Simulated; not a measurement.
# A thicker film of BeS (110) from two thinner ones

In a field along its normal an insulating film takes a dipole p. Written as a length, p/(ε₀AE), it should grow by 1 − 1/ε for each ångström added.

How it was computed: unnamed code, plane waves with PAW datasets (the program's set soft_2), PBEsol; zincblende films relaxed at a bulk in-plane lattice constant near the measured one, then held in weak fields of both signs with a dipole correction (A is the cell's area, E the outer field).

| run | distance between the outer atoms (Å) | p/(ε₀AE) (Å) |
| --- | --- | --- |
| 5 units | 7.001 | 7.566 |
| 8 units | 12.120 | 11.731 |
| 12 units | 18.940 | ? |

**Question.** What value belongs in the row marked “?”, and how far can the other rows tell?

Two rows fix a line: slope = (11.731 − 7.566) / (12.120 − 7.001) = 0.8136, intercept 1.8701. That slope means ε = 1/(1 − 0.8136) = 5.36. At 18.940 it gives 0.8136 × 18.940 + 1.8701 = 17.280 Å, beyond the rows fitted. Rounding of the rows alone allows about ±0.003 Å there; two rows can't show whether the line holds.

The run itself gives 17.276 Å: a miss of −0.004 Å, or 0.0 % of the value. The length is met to within 1 %, though ε is more sensitive than the length: the two thickest films give ε = 5.35.

**Limits.** This is the electronic response alone. A unit is one step of the cut along the normal (a plane, a pair of planes or a cell), and the layers relax along it, away from their bulk spacing where the functional's lattice constant differs from the one held.

Wall times in the study that this comes from, which may hold more runs than are used here (PBEsol, BeS, k-mesh 8×6×1, cutoff 420 eV), all on 4 threads of Arm Neoverse V1, shared host:

| run | atoms | runs | wall time |
| --- | --- | --- | --- |
| relaxation of atoms | 10 | 3 | 21 to 32 s each |
| SCF | 10 | 3 | 9.2 to 10 s each |
| relaxation of atoms | 16 | 1 | 66 s |
| SCF | 16 | 3 | 19 to 21 s each |
| relaxation of atoms | 24 | 3 | 92 s to 2.7 min each |
| SCF and DOS | 24 | 1 | 43 s |
| SCF | 24 | 2 | 45 s each |
